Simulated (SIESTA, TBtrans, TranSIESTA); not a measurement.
# Transport through 5 layers of Pd in Nb(110), on the host's in-plane sites, part 2 of 4

Aim: how much does the transmission of 5 layers of Pd in Nb(110), on the host's in-plane sites hang on the level of theory, and what does each level cost? The current runs along the third cell vector; the first and last atoms are layers of the leads.

SIESTA 5.4.2, TranSIESTA 5.4.2 and TBtrans 5.4.2; PBE, numerical atomic orbitals (DZP), PseudoDojo norm-conserving files converted to PSML; other levels are named step by step (the session's first sound run).

So far. Step 2 (One principal layer of the lead): SIESTA lists orbital radii in bohr. The longest on the lead's atoms, 7.97 bohr, is 4.22 Å, so two such orbitals overlap up to 8.43 Å; the nearest atoms of layers two apart are 11.85 Å apart. The projectors of the pseudopotentials let the Hamiltonian reach a little farther than the overlap. Step 3 (The junction at zero bias, case PBE, DZP): The open region is not held to a fixed charge; it ends 6.6e-4 electron under neutrality, which is small.

In doubt: a PseudoDojo file used here is known to give poor structures and forces, which bears on pressures, cells, forces and phonons.

## Step 4: T(E) at 0 V, case PBE, DZP

This step: PBE, numerical atomic orbitals (DZP), PseudoDojo norm-conserving files converted to PSML; open system by non-equilibrium Green functions (TBtrans 5.4.2).

T(E) comes from the Green function of the saved Hamiltonian with both leads attached, energy by energy.

Input file TBT.fdf:

```
TS.Voltage 0 eV
%block TBT.k
  16 0 0 0.0
  0 18 0 0.0
  0 0 1 0.0
%endblock TBT.k
%block TBT.Contour.line
  from -1.02 eV to 1.02 eV
  delta 0.04 eV
  method mid-rule
%endblock TBT.Contour.line
TBT.T.Bulk true
TBT.DOS.Gf true
TBT.T.Eig 0
TBT.Elecs.Eta 0.0001 eV
%include DEV.fdf
```

The run is started by

```bash
$ OMP_NUM_THREADS=1 mpirun -n 4 tbtrans TBT.fdf > dzp.tbt0.out
```

What it wrote:

```text
[set-up: chosen lines alone; mixer, timer, moment and ruler lines and repeats of a warning are left out throughout]
                           *  WELCOME TO TBtrans  *
reinit: Reading from file TBT.fdf
reinit: System Label: DEV
tbt: Number of transport k-points = 146
tbt: Electronic temperature (reference)             =  300.0000 K
tbt: No applied bias
tbt:           >> Electrodes <<
tbt: >> Left
tbt:   Chemical shift                               =    0.000000 eV
tbt:   Electronic temperature                       =  300.000000 K
tbt:   Electrode self-energy imaginary Eta          =  0.1000E-03 eV
tbt: >> Right
tbt:   Chemical shift                               =    0.000000 eV
tbt:   Electronic temperature                       =  300.000000 K
tbt:   Electrode self-energy imaginary Eta          =  0.1000E-03 eV
ts:              >> TBtrans contour <<
 Left principal cell is perfect!
 Right principal cell is perfect!
Region (10): [A]-device
  [ 5 -- 14 ]
  [ 1 -- 4 ]
  [ 5 -- 8 ]
  [ 15 -- 18 ]
  [ 11 -- 14 ]
Region (3): [TRI] device region
tbt: [memory] sum of electrode and sparse: 10.134 MB
tbt: Estimated file size of DEV.TBT.nc: 9.810 MB
[...]
Currents (ensure entire Fermi function window):
Left -> Right, V [V] / I [A]:  0.00000     V /  0.00000     A
Left -> Right, V [V] / P [W]:  0.00000     V /  0.00000     W
```

The job ended after 51 s (4 MPI ranks of AMD EPYC 9R14 (Zen 4), shared host; peak memory 0.23 GiB).

This step gave:

```yaml
transmission_at_the_fermi_level: 0.4057
open_channels_of_the_lead: 1.890
conductance: 0.4156 G₀
conductance_per_area: 4.13e14 S/m²
```

One spin. Table of transmission by energy, zero at the Fermi level:

```tsv
energy (eV)	transmission
-1.000	0.470
-0.920	0.401
-0.840	0.432
-0.800	0.414
-0.720	0.350
-0.640	0.382
-0.600	0.380
-0.520	0.333
-0.440	0.363
-0.320	0.486
-0.240	0.508
-0.160	0.530
-0.040	0.461
0.000	0.406
0.040	0.376
0.160	0.349
0.240	0.317
0.320	0.299
0.440	0.273
0.520	0.249
0.600	0.202
0.720	0.170
0.800	0.176
0.920	0.197
1.000	0.213
```

At the mean Fermi level; k in fractions of b1, b2. Transmission by k, the first 40 of 146 rows:

```tsv
k1	k2	weight	t
-0.4375	2.00e-17	0.006944	1.053
-0.375	4.17e-18	0.006944	0.8489
-0.3125	1.99e-17	0.006944	0.5307
-0.25	1.98e-17	0.006944	1.96e-7
-0.1875	2.08e-18	0.006944	1.002
-0.125	9.90e-18	0.006944	0.6728
-0.0625	4.95e-18	0.006944	0.1388
0	0	0.003472	0.1231
0.5	-3.96e-17	0.003472	1.191
-0.4375	0.05556	0.006944	0.578
-0.375	0.05556	0.006944	0.1203
-0.3125	0.05556	0.006944	0.5778
-0.25	0.05556	0.006944	0.09162
-0.1875	0.05556	0.006944	1.29e-9
-0.125	0.05556	0.006944	0.5142
-0.0625	0.05556	0.006944	0.1508
0	0.05556	0.006944	0.1076
0.0625	0.05556	0.006944	0.1397
0.125	0.05556	0.006944	0.8159
0.1875	0.05556	0.006944	0.9
0.25	0.05556	0.006944	0.5547
0.3125	0.05556	0.006944	1.42e-9
0.375	0.05556	0.006944	0.6415
0.4375	0.05556	0.006944	1.034
0.5	0.05556	0.006944	0.3354
-0.4375	0.1111	0.006944	0.214
-0.375	0.1111	0.006944	0.4554
-0.3125	0.1111	0.006944	0.01746
-0.25	0.1111	0.006944	0.04904
-0.1875	0.1111	0.006944	3.53e-8
-0.125	0.1111	0.006944	0.5407
-0.0625	0.1111	0.006944	0.4826
0	0.1111	0.006944	0.2487
0.0625	0.1111	0.006944	0.1448
0.125	0.1111	0.006944	0.7096
0.1875	0.1111	0.006944	0.902
0.25	0.1111	0.006944	0.8804
0.3125	0.1111	0.006944	0.4861
0.375	0.1111	0.006944	0.3337
0.4375	0.1111	0.006944	0.1681
```

Mulliken DOS an atom, one spin over height of the atomic layer and energy from the Fermi level.

Ten even steps from '_' (0.08 states/eV) to '@' (3.76 states/eV), each cell a mean:
```
____________________
____________________
____________________
____________________
____________________
____________________
____________________
____________________
________..________..
..______________....
....____..____......
....__......__......
......::::::......::
::....::::::....::::
........::........::
......::--::........
....__..::..__......
....__::::::__......
......::::::........
......::::::........
......::..::........
....::@@==@@::......
```
Columns: height of the atomic layer (Å) from 10.6 to 29.8 (not evenly spaced); rows upwards: energy from the Fermi level (eV) from -1 to 1.

One spin. Open channels of the lead against energy, zero at the Fermi level:

energy (eV), open channels of the lead and a bar from the least value:
```
   -1.000       1.35 ##########
   -0.960       1.29 #########
   -0.880       1.30 #########
   -0.840       1.31 ##########
   -0.800       1.31 ##########
   -0.720       1.27 #########
   -0.680       1.31 ##########
   -0.640       1.29 #########
   -0.560       1.34 ##########
   -0.520       1.34 ##########
   -0.440       1.53 ##############
   -0.400       1.56 ###############
   -0.360       1.71 ##################
   -0.280       2.02 #########################
   -0.240       2.18 ############################
   -0.200       2.26 ##############################
   -0.120       2.20 #############################
   -0.080       2.13 ###########################
   -0.040       2.01 #########################
    0.000       1.89 ######################
    0.040       1.79 ####################
    0.080       1.68 ##################
    0.120       1.61 ################
    0.200       1.52 ##############
    0.240       1.47 #############
    0.280       1.39 ###########
    0.360       1.24 ########
    0.400       1.18 #######
    0.440       1.10 #####
    0.520       1.08 #####
    0.560       1.03 ####
    0.640       0.91 #
    0.680       0.91 #
    0.720       0.91 #
    0.800       0.87 
    0.840       0.86 
    0.880       0.87 
    0.960       0.87 
    1.000       0.89 #
```

One spin; device region. Table of density of states, device by energy, zero at the Fermi level; read off at these points:

energy (eV), density of states, device (states/eV) and a bar:
```
   -1.000        8.9 ###########
   -0.960       22.9 ##############################
   -0.920        6.3 #######
   -0.880        6.6 #######
   -0.800        5.9 ######
   -0.720        6.0 #######
   -0.640        7.3 ########
   -0.600        6.2 #######
   -0.520        5.2 #####
   -0.440        7.0 ########
   -0.360        6.8 ########
   -0.320        8.2 ##########
   -0.240        9.3 ###########
   -0.160        8.6 ##########
   -0.120        6.5 #######
   -0.040        5.7 ######
    0.000        5.4 ######
    0.040        4.6 #####
    0.120        4.2 ####
    0.160        3.8 ####
    0.240        3.2 ###
    0.320        3.8 ###
    0.360        2.7 ##
    0.440        2.5 ##
    0.520        2.3 #
    0.600        1.9 #
    0.640        2.1 #
    0.720        2.1 #
    0.800        1.5 
    0.880        1.5 
    0.920        1.3 
    1.000        1.5
```

The conductance is 0.416 G0. By hand: With G0 = 2e²/h = 77.48 µS, G = 0.416 × 77.48 µS = 32.2 µS, a resistance of 31.1 kΩ a cell. Per area that is a resistance of 0.00242 Ω µm², or 1.89 fΩ m² once the contact resistance of the lead's 1.896 channels (thermal mean) is taken off.

## Step 5: The junction at zero bias, case basis SZP

This step: PBE, numerical atomic orbitals (SZP), PseudoDojo norm-conserving files converted to PSML; open system by non-equilibrium Green functions (TranSIESTA 5.4.2).

Changed here: basis SZP. A smaller basis is cheaper as a rule and a larger one more complete; the conductance shows what that is worth. The electrode was run again at this level first.

Input file DEV.fdf:

```
SystemLabel DEV
NumberOfAtoms 18
NumberOfSpecies 2
%block ChemicalSpeciesLabel
  1 41 Nb
  2 46 Pd
%endblock ChemicalSpeciesLabel
LatticeConstant 1.0 Ang
%block LatticeVectors
  3.320000 0.000000 0.000000
  1.660000 2.347595 0.000000
  0.000000 0.000000 40.328017
%endblock LatticeVectors
AtomicCoordinatesFormat Ang
%block AtomicCoordinatesAndAtomicSpecies
  0.000000 0.000000 1.173797 1
  1.660000 0.000000 3.521392 1
  0.000000 0.000000 5.868986 1
  1.660000 0.000000 8.216581 1
  0.000000 0.000000 10.564175 1
  1.660000 0.000000 12.911770 1
  0.000000 0.000000 15.066496 2
  1.660000 0.000000 17.028354 2
  0.000000 0.000000 18.990211 2
  1.660000 0.000000 20.952069 2
  0.000000 0.000000 22.913927 2
  1.660000 0.000000 25.068653 1
  0.000000 0.000000 27.416247 1
  1.660000 0.000000 29.763842 1
  0.000000 0.000000 32.111436 1
  1.660000 0.000000 34.459031 1
  0.000000 0.000000 36.806625 1
  1.660000 0.000000 39.154220 1
%endblock AtomicCoordinatesAndAtomicSpecies
XC.Functional GGA
XC.Authors PBE
PAO.BasisSize SZP
PAO.EnergyShift 0.01 Ry
PAO.SplitNorm 0.15
Mesh.Cutoff 300 Ry
ElectronicTemperature 300 K
Spin non-polarized
MaxSCFIterations 200
SCF.MustConverge true
SCF.DM.Tolerance 0.002
SCF.H.Tolerance 0.03 eV
TS.SCF.DM.Tolerance 0.0001
TS.SCF.H.Tolerance 2.205e-04 Ry
SCF.Mixer.Method Pulay
SCF.Mixer.Weight 0.05
SCF.Mixer.History 10
WriteMullikenPop 1
%block kgrid.MonkhorstPack
  8 0 0 0.0
  0 10 0 0.0
  0 0 2 0.0
%endblock kgrid.MonkhorstPack
%block TS.Elecs
  Left
  Right
%endblock TS.Elecs
%block TS.Elec.Left
  HS ELEC.TSHS
  DM-init bulk
  chemical-potential Left
  semi-inf-direction -A3
  electrode-position 1
  bulk true
  Eta 0.0001 eV
  Out-of-core true
  tbt.Out-of-core false
%endblock TS.Elec.Left
%block TS.Elec.Right
  HS ELEC.TSHS
  DM-init bulk
  chemical-potential Right
  semi-inf-direction +A3
  electrode-position end -1
  bulk true
  Eta 0.0001 eV
  Out-of-core true
  tbt.Out-of-core false
%endblock TS.Elec.Right
%block TS.ChemPots
  Left
  Right
%endblock TS.ChemPots
%block TS.ChemPot.Left
  mu V/2
  contour.eq
    begin
      C-Left
      T-Left
    end
%endblock TS.ChemPot.Left
%block TS.Contour.C-Left
  part circle
  from -110.0 eV + V/2 to -10 kT + V/2
  points 40
  method g-legendre
%endblock TS.Contour.C-Left
%block TS.Contour.T-Left
  part tail
  from prev to inf
  points 10
  method g-fermi
%endblock TS.Contour.T-Left
%block TS.ChemPot.Right
  mu -V/2
  contour.eq
    begin
      C-Right
      T-Right
    end
%endblock TS.ChemPot.Right
%block TS.Contour.C-Right
  part circle
  from -110.0 eV - V/2 to -10 kT - V/2
  points 40
  method g-legendre
%endblock TS.Contour.C-Right
%block TS.Contour.T-Right
  part tail
  from prev to inf
  points 10
  method g-fermi
%endblock TS.Contour.T-Right
TS.Elecs.Neglect.Principal true
TS.Contours.Eq.Pole 2.5 eV
%block TS.Contours.nEq
  neq
%endblock TS.Contours.nEq
%block TS.Contour.nEq.neq
  part line
  from -|V|/2 - 5 kT to |V|/2 + 5 kT
  delta 0.02 eV
  method mid-rule
%endblock TS.Contour.nEq.neq
Diag.ParallelOverK true
SaveElectrostaticPotential true
DM.UseSaveDM true
SolutionMethod transiesta
TS.Voltage 0 eV
TS.SCF.dQ.Converge false
TS.Contours.nEq.Eta 0.005 eV
```

The run is started by

```bash
$ OMP_NUM_THREADS=1 mpirun -n 4 siesta DEV.fdf > szp.scf0.out
```

What it wrote:

```text
[...]
initatomlists: Number of atoms, orbitals, and projectors:     18   234   324
siesta: k-grid: Number of k-points = 93
ts: Voltage                                         =    0.0000 Volts
Attempting to read DM, EDM from TSDE file... Failed...
Attempting to read DM from file... Failed...
InitMesh: MESH = 30 x 30 x 432 = 388800
[...]
iscf     Eharris(eV)        E_KS(eV)     FreeEng(eV)     dDmax    Ef(eV) dHmax(eV)
[...]
ts-scf:   19   -46039.879965   -46039.880623   -46039.880623  0.000038 -5.260609  0.006282
[...]
ts-scf:   21   -46039.885170   -46039.884000   -46039.884000  0.000018 -5.260609  0.003815
ts-q:   154.436    51.432     0.567    51.432     0.564 -0.412E-03
ts-scf:   22   -46039.888661   -46039.886309   -46039.886309  0.000017 -5.260609  0.002149
[...]
SCF Convergence by DM+H criterion
max |DM_out - DM_in|         :     0.0000165595
max |H_out - H_in|      (eV) :     0.0021490194
     Q(TS) - Q(dev)          :    -0.0004116028
SCF cycle converged after 22 iterations
Total charge                  [Q]  :    258.99959
Excess charge                [dQ]  : -4.11603E-04
siesta:         Total =  -40449.596397
siesta:         Fermi =      -5.260609
Job completed
```

The job ended after 1.9 min (4 MPI ranks; peak memory 1.1 GiB).

The open region is not held to a fixed charge; it ends 4.1e-4 electron under neutrality, which is small. The largest force on an atom between the electrode layers and over 3 Å from them is 1.1 eV/Å, so this geometry lies well off its minimum at this level.

## Step 6: T(E) at 0 V, case basis SZP

This step: PBE, numerical atomic orbitals (SZP), PseudoDojo norm-conserving files converted to PSML; open system by non-equilibrium Green functions (TBtrans 5.4.2).

TBT.fdf is that of step 4.

The run is started by

```bash
$ OMP_NUM_THREADS=1 mpirun -n 4 tbtrans TBT.fdf > szp.tbt0.out
```

What it wrote:

```text
[set-up: chosen lines alone; mixer, timer, moment and ruler lines and repeats of a warning are left out throughout]
                           *  WELCOME TO TBtrans  *
reinit: Reading from file TBT.fdf
reinit: System Label: DEV
tbt: Number of transport k-points = 146
tbt: Electronic temperature (reference)             =  300.0000 K
tbt: No applied bias
tbt:           >> Electrodes <<
tbt: >> Left
tbt:   Chemical shift                               =    0.000000 eV
tbt:   Electronic temperature                       =  300.000000 K
[...]
tbt:   Electronic temperature                       =  300.000000 K
tbt:   Electrode self-energy imaginary Eta          =  0.1000E-03 eV
ts:              >> TBtrans contour <<
 Left principal cell is perfect!
 Right principal cell is perfect!
Region (10): [A]-device
  [ 5 -- 14 ]
  [ 1 -- 4 ]
  [ 5 -- 8 ]
  [ 15 -- 18 ]
  [ 11 -- 14 ]
Region (4): [TRI] device region
tbt: [memory] sum of electrode and sparse: 5.585 MB
tbt: Estimated file size of DEV.TBT.nc: 6.741 MB
[...]
Currents (ensure entire Fermi function window):
Left -> Right, V [V] / I [A]:  0.00000     V /  0.00000     A
Left -> Right, V [V] / P [W]:  0.00000     V /  0.00000     W
```

It took 21 s on 4 MPI ranks; peak memory 0.2 GiB.

One spin. The transmission by energy, zero at the Fermi level:

```tsv
energy (eV)	transmission
-1.000	0.442
-0.960	0.431
-0.880	0.382
-0.840	0.407
-0.800	0.407
-0.720	0.352
-0.680	0.385
-0.640	0.379
-0.560	0.367
-0.520	0.331
-0.440	0.375
-0.400	0.364
-0.360	0.414
-0.280	0.476
-0.240	0.467
-0.200	0.486
-0.120	0.505
-0.080	0.486
-0.040	0.451
0.000	0.409
0.040	0.366
0.080	0.351
0.120	0.345
0.200	0.308
0.240	0.295
0.280	0.288
0.360	0.264
0.400	0.242
0.440	0.239
0.520	0.215
0.560	0.194
0.640	0.151
0.680	0.153
0.720	0.141
0.800	0.146
0.840	0.141
0.880	0.146
0.960	0.179
1.000	0.196
```

The conductance is 0.410 G0, 1.2 % under that of the case PBE, DZP. Per area that is a resistance of 0.00245 Ω µm², or 1.92 fΩ m² once the contact resistance of the lead's 1.902 channels (thermal mean) is taken off.

## Step 7: Self-consistent junction, 0 V, case two zetas on s and p semicore shells

This step: PBE, numerical atomic orbitals (DZP), PseudoDojo norm-conserving files converted to PSML; open system by non-equilibrium Green functions (TranSIESTA 5.4.2).

Changed here: two zetas on s and p semicore shells. A second zeta on the semicore shells lowers the energy and can shift d bands. The electrode was run again at this level first.

Edit DEV.fdf of step 5 so:

```diff
@@ -36,3 +36,3 @@
 XC.Authors PBE
-PAO.BasisSize SZP
+PAO.BasisSize DZP
 PAO.EnergyShift 0.01 Ry
@@ -52,2 +52,22 @@
 WriteMullikenPop 1
+%block PAO.Basis
+Nb 4
+  n=4 0 2
+    0.0 0.0
+  n=5 0 2 P 1
+    0.0 0.0
+  n=4 1 2
+    0.0 0.0
+  n=4 2 2
+    0.0 0.0
+Pd 4
+  n=4 0 2
+    0.0 0.0
+  n=5 0 2 P 1
+    0.0 0.0
+  n=4 1 2
+    0.0 0.0
+  n=4 2 2
+    0.0 0.0
+%endblock PAO.Basis
 %block kgrid.MonkhorstPack
```

The run is started by

```bash
$ OMP_NUM_THREADS=1 mpirun -n 4 siesta DEV.fdf > semicore.scf0.out
```

What it wrote:

```text
[...]
initatomlists: Number of atoms, orbitals, and projectors:     18   414   324
siesta: k-grid: Number of k-points = 93
ts: Voltage                                         =    0.0000 Volts
Attempting to read DM, EDM from TSDE file... Failed...
Attempting to read DM from file... Failed...
InitMesh: MESH = 30 x 30 x 432 = 388800
[...]
iscf     Eharris(eV)        E_KS(eV)     FreeEng(eV)     dDmax    Ef(eV) dHmax(eV)
[...]
ts-scf:   69   -46089.318772   -46089.319731   -46089.319731  0.000051 -5.200729  0.003027
[...]
ts-scf:   71   -46089.310407   -46089.314836   -46089.314836  0.000149 -5.200729  0.002345
ts-q:   154.124    51.118     0.881    51.118     0.876 -0.253E-03
ts-scf:   72   -46089.321263   -46089.317985   -46089.317985  0.000081 -5.200729  0.002727
[...]
SCF Convergence by DM+H criterion
max |DM_out - DM_in|         :     0.0000805432
max |H_out - H_in|      (eV) :     0.0027271731
     Q(TS) - Q(dev)          :    -0.0002531722
SCF cycle converged after 72 iterations
Total charge                  [Q]  :    258.99975
Excess charge                [dQ]  : -2.53172E-04
siesta:         Total =  -40457.046607
siesta:         Fermi =      -5.200729
Job completed
```

Elapsed: 11 min, on 4 MPI ranks; peak memory 1.3 GiB.

The open region is not held to a fixed charge; it ends 2.5e-4 electron under neutrality, which is small. The largest force on an atom between the electrode layers and over 3 Å from them is 1.4 eV/Å, so this geometry lies well off its minimum at this level.

## Step 8: T(E) at 0 V, case two zetas on s and p semicore shells

This step: PBE, numerical atomic orbitals (DZP), PseudoDojo norm-conserving files converted to PSML; open system by non-equilibrium Green functions (TBtrans 5.4.2).

TBT.fdf is that of step 6.

The run is started by

```bash
$ OMP_NUM_THREADS=1 mpirun -n 4 tbtrans TBT.fdf > semicore.tbt0.out
```

What it wrote:

```text
[set-up: chosen lines alone; mixer, timer, moment and ruler lines and repeats of a warning are left out throughout]
                           *  WELCOME TO TBtrans  *
reinit: Reading from file TBT.fdf
reinit: System Label: DEV
tbt: Number of transport k-points = 146
tbt: Electronic temperature (reference)             =  300.0000 K
tbt: No applied bias
tbt:           >> Electrodes <<
tbt: >> Left
tbt:   Chemical shift                               =    0.000000 eV
tbt:   Electronic temperature                       =  300.000000 K
[...]
tbt:   Electronic temperature                       =  300.000000 K
tbt:   Electrode self-energy imaginary Eta          =  0.1000E-03 eV
ts:              >> TBtrans contour <<
 Left principal cell is perfect!
 Right principal cell is perfect!
Region (10): [A]-device
  [ 5 -- 14 ]
  [ 1 -- 4 ]
  [ 5 -- 8 ]
  [ 15 -- 18 ]
  [ 11 -- 14 ]
Region (3): [TRI] device region
tbt: [memory] sum of electrode and sparse: 11.437 MB
tbt: Estimated file size of DEV.TBT.nc: 11.855 MB
[...]
Currents (ensure entire Fermi function window):
Left -> Right, V [V] / I [A]:  0.00000     V /  0.00000     A
Left -> Right, V [V] / P [W]:  0.00000     V /  0.00000     W
```

The job ended after 82 s (4 MPI ranks; peak memory 0.24 GiB).

One spin. Table of transmission by energy, zero at the Fermi level:

energy (eV), transmission and a bar from the least value:
```
   -1.000      0.473 ##########################
   -0.920      0.406 ####################
   -0.880      0.392 ###################
   -0.840      0.442 #######################
   -0.800      0.423 #####################
   -0.720      0.337 ##############
   -0.640      0.396 ###################
   -0.600      0.389 ###################
   -0.520      0.336 ##############
   -0.440      0.369 #################
   -0.360      0.429 ######################
   -0.320      0.493 ###########################
   -0.240      0.525 ##############################
   -0.160      0.521 ##############################
   -0.120      0.515 #############################
   -0.040      0.456 ########################
    0.000      0.405 ####################
    0.040      0.378 ##################
    0.120      0.374 #################
    0.160      0.357 ################
    0.240      0.323 #############
    0.320      0.306 ############
    0.360      0.294 ###########
    0.440      0.287 ##########
    0.520      0.248 #######
    0.600      0.201 ###
    0.640      0.184 #
    0.720      0.170 
    0.800      0.183 #
    0.880      0.185 #
    0.920      0.204 ###
    1.000      0.212 ####
```

The conductance is 0.415 G0, within 0.5 % of that of the case PBE, DZP. Per area that is a resistance of 0.00243 Ω µm², or 1.89 fΩ m² once the contact resistance of the lead's 1.873 channels (thermal mean) is taken off.

[end of part 2 of 4]

[Logs are printed without paths, hosts, clocks, repeated set-up lines and the standing remarks that a program may print on its own settings, such as how far it seeks lower states.]

[Hosts, paths, dates, database ids (printed as entryN), source tags and the programs' standing remarks are cut or masked in the printed files.]

[The hand estimate by Mott's formula is printed only where it lies within 25 % of the full integral.]
